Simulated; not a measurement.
Computed results, one entry a study.

```cif
data_tite2
_symmetry_space_group_name_H-M 'P 1'
_symmetry_Int_Tables_number 1
_cell_length_a 3.6790
_cell_length_b 3.6790
_cell_length_c 21.5237
_cell_angle_alpha 90.000
_cell_angle_beta 90.000
_cell_angle_gamma 120.000
_cell_volume 252.29
loop_
_atom_site_label
_atom_site_type_symbol
_atom_site_fract_x
_atom_site_fract_y
_atom_site_fract_z
_atom_site_occupancy
Te1 Te 0.66667 0.33333 0.41814 1
Ti2 Ti 0.00000 0.00000 0.50000 1
Te3 Te 0.33333 0.66667 0.58186 1
_calc_subject '1T-TiTe2 monolayer in a perpendicular field'
_calc_method 'plane-wave DFT, PBE-D3(BJ), built-in PAW (set soft_1); PAW set soft_1 (and 1 further level or step)'
_calc_program 'unnamed code'
_calc_settings_of_one_run 'cutoff 420 eV, 12×12×1 k-mesh, smearing width 0.02585 eV, 1 layers, stack 1T-TiTe2 monolayer, PAW set soft 1'
_calc_cost '4 runs, 86 s in all on 2 threads of Arm Neoverse V1, shared host (the runs of this entry)'
_calc_notes 'The program’s warnings: xc potential rough in thin density. The main runs have no spin polarisation; a magnetic state could lie lower and would change these results. Spin-orbit coupling is left out, which matters for the bands of elements this heavy.'
_calc_gap_without_field 'none'
_calc_work_function_upper_face '4.78 eV'
_calc_equivalent_conductor_thickness_atoms_held '6.20 Å'
```

[Logs are printed without paths, hosts, clocks, repeated set-up lines and the standing remarks that a program may print on its own settings, such as how far it seeks lower states.]

[Hosts, paths, dates, database ids (printed as entryN), source tags and the programs' standing remarks are cut or masked in the printed files.]

[Maps of the electrostatic potential energy from the program leave out the sawtooth potential of an applied field or a dipole correction, so their vacuum need not be flat; planar profiles and work functions include it.]
